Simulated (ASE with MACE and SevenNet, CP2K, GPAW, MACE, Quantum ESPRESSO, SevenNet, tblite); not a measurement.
# Machine-learned potentials on random packing of As25S75 (at. %) (71 atoms): settings against a plane-wave reference

Aim: run random packing of As25S75 (at. %) (71 atoms) in machine-learned potentials and see how near its forces come to a plane-wave reference.

Calculated with ASE with MACE and SevenNet; the method is named at each step.

**1. Set-up**

The cell holds 71 atoms: 18 As and 53 S. Its edges and angles: a = 12.434 Å, b = 12.434 Å, c = 12.434 Å, α = 90.0°, β = 90.0°, γ = 90.0°. 71 atoms (18 As, 53 S) packed at random in a cube at 2.63 g/cm³ and pushed apart as soft spheres; a start for melting by ab initio MD, not an equilibrated structure. Then every atom was moved at random, 0.03 Å r.m.s. a Cartesian component.

The yardstick, on the same geometry:

```
method                 : Kohn-Sham DFT, PBE, SSSP efficiency 1.3.0 pseudopotentials, plane waves (Quantum ESPRESSO 7.5); sssp-pbe-1.3.0-efficiency, cutoffs 45/360 Ry, Γ point
r.m.s. force component : 0.7864 eV/Å
longest force          : 2.733 eV/Å
pressure               : -7.619 GPa
time                   : 6.3 min on 4 MPI ranks of Arm Neoverse V2, shared host
CPU time               : 25 min
```

**2. MACE MP-0b3 medium potential**

Method: machine-learned interatomic potential MACE MP-0b3 medium, trained on PBE(+U) plane-wave data.

File run.py:

```python
import numpy as np
from ase.io import read
import mlip  # loads the published weights by name

atoms = read("structure.xyz")
atoms.calc = mlip.calc("mace-mp-0b3-medium")
energy = atoms.get_potential_energy()
forces = atoms.get_forces()
print(f"energy {energy:.6f} eV")
print("forces (eV/A)")
for i, (a, f) in enumerate(zip(atoms, forces)):
    print(f"{i:4d} {a.symbol:2s} {f[0]:10.5f} {f[1]:10.5f} {f[2]:10.5f}")
stress = -atoms.get_stress(voigt=False) * 160.21766
print("stress (GPa, compression positive)")
for row in stress:
    print(" ".join(f"{x:10.4f}" for x in row))
```

File structure.xyz:

```xyz
71
Lattice="12.43350 0.00000 0.00000 0.00000 12.43350 0.00000 0.00000 0.00000 12.43350" Properties=species:S:1:pos:R:3 pbc="T T T"
As 7.26328 0.02661 3.67447
As 7.29200 6.16975 2.92573
As 11.93815 10.71333 10.27194
As 10.31819 4.47693 4.09472
As 4.84795 3.63792 5.20703
As 12.19801 1.00438 10.06430
As 10.61224 1.48854 6.83233
As 10.19510 7.91977 10.29730
As 12.06584 8.66379 12.37544
As 0.26657 8.35394 8.07133
As 10.08891 3.63804 8.10987
As 11.78746 4.52629 1.89549
As 9.67898 11.65578 3.39397
As 3.88945 9.03704 6.56253
As 1.11628 2.77628 1.77339
As 9.99529 0.59768 0.70995
As 1.34705 4.85367 4.98596
As 9.31493 10.37302 10.12236
S 1.28065 7.39097 5.10159
S 9.70708 2.88395 0.48491
S 10.78345 2.17561 2.72629
S 4.12432 5.95105 12.28442
S 1.63289 11.80337 3.75778
S 1.55008 11.05512 12.27497
S 4.26718 10.96361 0.31917
S 0.95551 3.02171 10.62617
S 6.08297 11.89936 9.42198
S 8.12902 5.82124 7.81533
S 7.79680 5.37438 0.53141
S 8.33840 1.80970 9.33967
S 11.20942 6.61761 6.14091
S 10.53665 9.70410 4.88027
S 6.26238 9.59294 11.41731
S 1.96288 3.65259 7.57262
S 3.82330 3.32061 9.70310
S 4.93983 3.62325 12.35604
S 8.00879 11.67307 0.16077
S 7.77019 1.50943 5.71904
S 3.45589 9.55452 9.60712
S 4.81127 8.23334 2.53320
S 4.98248 5.53216 3.56431
S 3.43413 11.72218 7.50623
S 5.09798 6.40276 9.48912
S 6.12263 9.05420 8.58421
S 6.68487 1.21985 11.01596
S 12.25558 1.28935 0.14995
S 5.33434 6.76494 6.17647
S 9.91659 8.17266 7.85835
S 9.31704 7.33962 1.68660
S 3.94217 2.77105 2.66761
S 8.40380 0.03444 7.56280
S 11.68239 5.50991 11.52051
S 9.76428 9.99778 0.68919
S 0.41752 1.87410 5.42026
S 6.70066 3.26355 1.80845
S 11.20955 7.56317 3.59639
[... 11 atom lines left out ...]
S 4.68556 12.21281 5.05074
S 7.71722 4.16485 9.36504
S 2.04767 7.85176 2.64784
S 5.52532 3.55312 8.03316
```

Launch:

```console
> OMP_NUM_THREADS=1 python run.py > output.txt
```

The log of the run:

```text
energy -245.105030 eV
forces (eV/A)
   0 As   -0.57515    0.33506    1.46849
   1 As   -0.38399   -0.58481   -1.02861
   2 As    0.10540   -1.22631    0.10631
   3 As    0.43905   -0.66393   -0.80536
   4 As   -0.03101    0.36100   -1.21150
   5 As    0.98979    1.15934    0.40553
   6 As    0.60946    0.74892    0.18791
   7 As    0.23590    0.94897   -0.38720
   8 As    0.06026    0.47077   -1.14134
   9 As   -1.11997    0.86276   -0.77438
  10 As   -0.52821   -0.76964   -0.05067
  11 As   -0.46277   -0.15624    0.55641
  12 As    1.15883   -1.24409    1.00614
  13 As    1.00463   -1.07143    1.10777
  14 As   -0.41287   -0.48749    0.18347
  15 As    0.02316    0.97308    0.16684
  16 As    0.02960    0.68703    0.81482
  17 As    0.65065   -0.79358    0.37000
  18 S     0.27944   -0.86387   -1.80775
  19 S    -0.20823   -0.47426    0.70955
  20 S     0.12087    1.45564    0.12839
  21 S     0.54988   -1.17702   -0.98076
  22 S    -0.44771    0.23237    0.73685
  23 S     0.01877   -0.69090   -0.08158
[...]
63 S    -0.90543    0.23879    0.67474
  64 S     0.70148   -0.88481   -0.02542
  65 S     0.78342   -0.77948   -0.07033
  66 S    -0.17148    0.31198   -1.17977
  67 S    -0.21528    0.13720    0.10162
  68 S     0.34210    1.28304   -1.73522
  69 S     1.20005   -0.19732    1.74505
  70 S    -1.35981   -0.23264    0.82342
stress (GPa, compression positive)
   -6.8892    -0.4793     0.1136
   -0.4793    -7.0980    -0.0105
    0.1136    -0.0105    -7.6901
```

Banners, paths, timers and routine set-up lines are dropped from the logs unmarked, and long logs keep their key lines alone; longer cuts are marked.

Against the reference:

* r.m.s. force component: 0.7762 eV/Å
* r.m.s. difference of force components: 329.5 meV/Å
* longest difference of force vectors: 1480 meV/Å
* force difference over r.m.s. force: 41.9 %
* slope of forces against the reference's: 0.8993
* correlation of force components: 0.9112
* pressure: -7.226 GPa
* pressure difference: 0.3929 GPa

Length of the force difference by element (eV/Å):

```
element  atoms  mean  most
     As     18  0.54  0.90
      S     53  0.49   1.5
```

The surroundings of As2, which has 3 bonded neighbours where the commonest count for As is 2, nearest first, numbered as they follow in the input and with coordinates relative to it.

```
atom      x      y      z  distance (Å)  bonds     Fx     Fy  Fz (eV/Å)
 As2   0.00   0.00   0.00          0.00      3  -0.38  -0.58      -1.03
 S41  -2.31  -0.64   0.64          2.48      2   0.06   0.50       0.41
 S29   0.50  -0.80  -2.39          2.57      1  -0.21   0.28       2.52
 S49   2.03   1.17  -1.24          2.65      1   0.61  -0.42       0.49
 S67   0.35  -2.60   1.09          2.84      0  -0.17   0.31      -1.18
 S55  -0.59  -2.91  -1.12          3.17      0   0.13   0.66       0.60
 S40  -2.48   2.06  -0.39          3.25      0  -1.38  -1.16       0.29
 As4   3.03  -1.69   1.17          3.66      2   0.44  -0.66      -0.81
 S47  -1.96   0.60   3.25          3.84      1  -1.29   1.07       0.16
```

Atoms are counted from 1 here, from 0 in the log.

Forces lie 42 % from the reference's.

**3. SevenNet 0 potential**

Method: machine-learned interatomic potential SevenNet 0, trained on PBE(+U) plane-wave data.

Edit run.py of step 2 so:

```diff
@@ -5,3 +5,3 @@
 atoms = read("structure.xyz")
-atoms.calc = mlip.calc("mace-mp-0b3-medium")
+atoms.calc = mlip.calc("7net-0")
 energy = atoms.get_potential_energy()
```

structure.xyz is that of step 2.

The log of the run:

```text
energy -239.962143 eV
forces (eV/A)
   0 As   -0.83508    0.59745    1.69130
   1 As   -0.08738   -0.90088   -0.91183
   2 As   -0.08547   -1.56469    0.30902
   3 As    0.24373   -0.33018   -0.38550
   4 As    0.26664    0.49226   -1.78647
   5 As    1.34822    1.68964    0.20494
   6 As    0.42535    0.44611   -0.07375
   7 As    0.05704    0.92874   -0.51541
   8 As    0.04363    1.01301   -1.02903
   9 As   -0.98516    0.77116   -0.65613
  10 As   -0.70930   -0.45451    0.15263
  11 As   -0.14178   -0.07579   -0.19705
  12 As    1.14362   -1.17508    1.07775
  13 As    0.78629   -1.30543    1.30270
  14 As   -0.40576   -0.34062    0.33040
  15 As    0.07453    0.72889    0.18285
  16 As   -0.28900    0.70370    0.95309
  17 As    1.10924   -0.79286    0.74715
  18 S     0.85762   -0.85540   -1.19047
  19 S    -0.62404   -0.15948    0.41011
  20 S     0.34644    1.09987    0.56958
  21 S     0.23615   -1.02323   -1.18479
  22 S    -0.58542    0.14733    0.66836
  23 S    -0.26504   -0.77737   -0.14663
[...]
63 S    -0.38278   -0.45154    0.11249
  64 S     0.54597   -0.98892   -0.15475
  65 S     1.86494   -1.03646   -1.40913
  66 S    -0.27998    0.36439   -1.03199
  67 S     0.04644    0.00382   -0.09476
  68 S     0.38372    1.03587   -2.12056
  69 S     1.44150   -0.01609    1.47095
  70 S    -1.40043   -0.56104    1.16995
stress (GPa, compression positive)
   -7.7961    -0.5809     0.3367
   -0.5809    -7.7619    -0.2387
    0.3367    -0.2387    -8.2370
```

Numbers from this run, and their distance from the reference:

* r.m.s. force component: 0.8501 eV/Å
* r.m.s. difference of force components: 342.1 meV/Å
* longest difference of force vectors: 1351 meV/Å
* force difference over r.m.s. force: 43.5 %
* slope of forces against the reference's: 0.9897
* correlation of force components: 0.9155
* pressure: -7.932 GPa
* pressure difference: -0.313 GPa

Against the first run (42 %), the force difference from the reference is 43 %.

**4. MACE MP-0b2 small potential**

Method: machine-learned interatomic potential MACE MP-0b2 small, trained on PBE(+U) plane-wave data.

Edit run.py of step 3 so:

```diff
@@ -5,3 +5,3 @@
 atoms = read("structure.xyz")
-atoms.calc = mlip.calc("7net-0")
+atoms.calc = mlip.calc("mace-mp-0b2-small")
 energy = atoms.get_potential_energy()
```

structure.xyz is that of step 3.

The log of the run:

```text
energy -247.836822 eV
forces (eV/A)
   0 As   -0.51137    0.40183    1.46178
   1 As   -0.07007   -0.63477   -1.40856
   2 As    0.02609   -0.70084    0.46409
   3 As    0.57744   -0.63825   -0.81402
   4 As   -0.19174    0.50810   -1.14968
   5 As    0.78153    0.82231    0.19538
   6 As    0.62774    0.35314   -0.20205
   7 As   -0.12778    0.83648   -0.80367
   8 As    0.25859    0.55115   -0.79340
   9 As   -0.88063    0.57651   -0.73147
  10 As   -0.84173   -0.57565   -0.05426
  11 As   -0.53184   -0.77600    0.09462
  12 As    1.03983   -0.81470    0.64732
  13 As    1.24628   -1.02995    1.04848
  14 As   -0.47639   -0.48768    0.29086
  15 As    0.08730    0.49188    0.26714
  16 As    0.06890    0.83085    0.77198
  17 As    1.01930   -0.79162    0.66775
  18 S     0.00050   -1.43874   -1.56598
  19 S    -0.41358    0.01744    0.71941
  20 S     0.05532    1.56321    0.52007
  21 S     0.19181   -0.93430   -1.45952
  22 S    -0.84089   -0.13958    0.75136
  23 S    -0.24773   -0.60423   -0.22391
[...]
63 S    -0.33650   -0.13035   -0.04171
  64 S     0.41708   -0.49860   -0.32237
  65 S     1.01169   -0.45464   -0.48779
  66 S    -0.08282    0.11367   -0.95489
  67 S    -0.23532    0.19619    0.15593
  68 S     0.72411    1.50226   -1.59246
  69 S     1.04581    0.01501    1.26232
  70 S    -1.43880   -0.42011    0.40919
stress (GPa, compression positive)
   -6.4802    -0.3171     0.3786
   -0.3171    -6.2088    -0.4433
    0.3786    -0.4433    -6.5490
```

Compared with the plane-wave run:

```
r.m.s. force component                  : 0.7801 eV/Å
r.m.s. difference of force components   : 355.4 meV/Å
longest difference of force vectors     : 1192 meV/Å
force difference over r.m.s. force      : 45.2 %
slope of forces against the reference's : 0.8899
correlation of force components         : 0.8971
pressure                                : -6.413 GPa
pressure difference                     : 1.206 GPa
```

Against the first run (42 %), the force difference from the reference is 45 %.

**5. All runs compared**

Differences are against the plane-wave reference, forces as r.m.s. over components; share is that over the reference's r.m.s. force, slope the least-squares factor from reference forces to these. Total energies of different programs have different zeros and aren't compared.

```
                         run  Δ force, r.m.s. (meV/Å)  share (%)  slope  Δ pressure (GPa)  cores  CPU time  memory (GiB)
                   reference                        -          -      -                 -      4    25 min           5.0
MACE MP-0b3 medium potential                      329       41.9  0.899             0.393      1         -             -
        SevenNet 0 potential                      342       43.5  0.990            -0.313      1         -             -
 MACE MP-0b2 small potential                      355       45.2  0.890              1.21      1         -             -
```

CPU time is summed over cores on a shared host, where runs went side by side, so it is rough. Memory under MPI is the largest rank's times the ranks.

**6. Summary of results**

- nearest in forces: MACE MP-0b3 medium potential, 42 %

**Reading.** Machine-learned potentials differ by 42 % (MACE MP-0b3 medium potential) to 45 % (MACE MP-0b2 small potential); they were trained on other programs' data. The reference's pressure holds the uncorrected Pulay stress of its 45 Ry basis, so small pressure differences, and their order, may be the reference's own error. Machine-learned potentials mimic data converged in k, so the reference's own k-point error enters their differences. The reference's pressure of -7.6 GPa belongs to a cell and atoms that aren't relaxed at this level. The electronic-structure runs sample only Γ, in a cell whose shortest periodic width is 12 Å, which is coarse for a cell with partly filled levels.

[Also dropped from logs without a mark: logging warnings of Python, and SIESTA's first energy breakdown and zero terms.]

[Logs are printed without paths, hosts, clocks, repeated set-up lines and the standing remarks that a program may print on its own settings, such as how far it seeks lower states.]

[Hosts, paths, dates, database ids (printed as entryN), source tags and the programs' standing remarks are cut or masked in the printed files.]
